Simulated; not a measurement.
Records of electronic-structure calculations.

### Localised basis functions on C(111) slab, H on the bottom face (176 atoms)

The cell holds 176 atoms: 160 C and 16 H. Its edges and angles: a = 10.089 Å, b = 10.089 Å, c = 19.842 Å, α = 90.0°, β = 90.0°, γ = 120.0°. It derives from C (diamond-structure). diamond-structure C (a = 3.567 A), (111) slab of 10 atomic planes, 4 x 4 surface cells, H on the broken bonds of the bottom face, 10 A of vacuum; displaced by a Gaussian of 0.02 A. Regions: slab, 160 atoms (160 C); hydrogen, 16 atoms (16 H). Vacuum lies along c.

| Item | Value |
| --- | --- |
| method | Kohn-Sham DFT, PBE+D3(BJ), PAW (set soft_2), plane waves (and 2 further levels or steps) |
| program | unnamed code |
| settings of one run | cutoff 420 eV, 2×2×1 k-mesh, Gaussian occupations, smearing width 0.025 eV, threads 4, repeats 1×1×1 |
| cost | 5 runs, 24 min in all on 4 threads of Arm Neoverse V2, shared host (the runs of this entry) |
| notes | The program’s warnings: published levels not confirmed, slots ram shed and xc potential rough in thin density. 20 levels are partly filled, by over 2 % (on the run’s k-points): no clear gap opens at this level. Levels of broken or missing bonds inside a gap of the host would look the same. The geometry was built by rule, was displaced at random and isn’t relaxed at this level: its force components are 1.4 eV/Å r.m.s. Beside vacuum, support functions can miss their usual error bounds without a warning. The main run has no spin polarisation, so any moments at edges, vacancies or dangling bonds can’t form in it. |
| free energy per atom | -229.3870 eV/atom |
| r.m.s. force component | 1.44 eV/Å |
| wall time of the 4 DFT runs | 24 min |

Against plane waves at 420 eV, the forces differ by 2.3 meV/Å (0.16 %) with support functions medium. Differences between support functions and plane waves include what basis error the plane-wave run still has.

[Hosts, paths, dates, database ids (printed as entryN), source tags and the programs' standing remarks are cut or masked in the printed files.]
